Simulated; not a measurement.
## Converging the field response of a AgBr (001) film

The cell holds 10 atoms: 5 Ag and 5 Br. Its edges and angles: a = 4.080 Å, b = 4.080 Å, c = 29.540 Å, α = 90.0°, β = 90.0°, γ = 90.0°. It derives from AgBr (rocksalt AgBr). Vacuum lies along c.

```yaml
method: plane-wave DFT, PBE, built-in PAW (and 4 further levels or steps)
program: unnamed code
settings_of_one_run: compound AgBr, prototype rocksalt, face (001), units 5, setting first choice
cost: 21 runs, 4.1 min in all on 4 threads of Intel Xeon Platinum 8488C (Sapphire Rapids), shared host (the runs of this entry)
notes: The program’s warnings: xc potential rough in thin density. The film is symmetric and its atoms are held, so the dipole is the electronic response to the field alone. Times of a few seconds on a shared host rank the settings only roughly.
equivalent_conductor_thickness_first_choice: 12.13 Å
equivalent_conductor_thickness_cutoff_600_ev: 12.13 Å
equivalent_conductor_thickness_mesh_1x1: 13.12 Å
equivalent_conductor_thickness_mesh_2x2: 12.38 Å
equivalent_conductor_thickness_vacuum_26_a: 12.13 Å
equivalent_conductor_thickness_lda_dft_paw_420_ev: 12.26 Å
equivalent_conductor_thickness_r2scan_dft_paw_500_ev: 11.79 Å
```

The first choice gives 12.13 Å. Numerical settings off by more than 1 % against it: mesh 1x1 (+8.1 %) and mesh 2x2 (+2.1 %).

[Logs are printed without paths, hosts, clocks, repeated set-up lines and the standing remarks that a program may print on its own settings, such as how far it seeks lower states.]

[Hosts, paths, dates, database ids (printed as entryN), source tags and the programs' standing remarks are cut or masked in the printed files.]

[Maps of the electrostatic potential energy from the program leave out the sawtooth potential of an applied field or a dipole correction, so their vacuum need not be flat; planar profiles and work functions include it.]
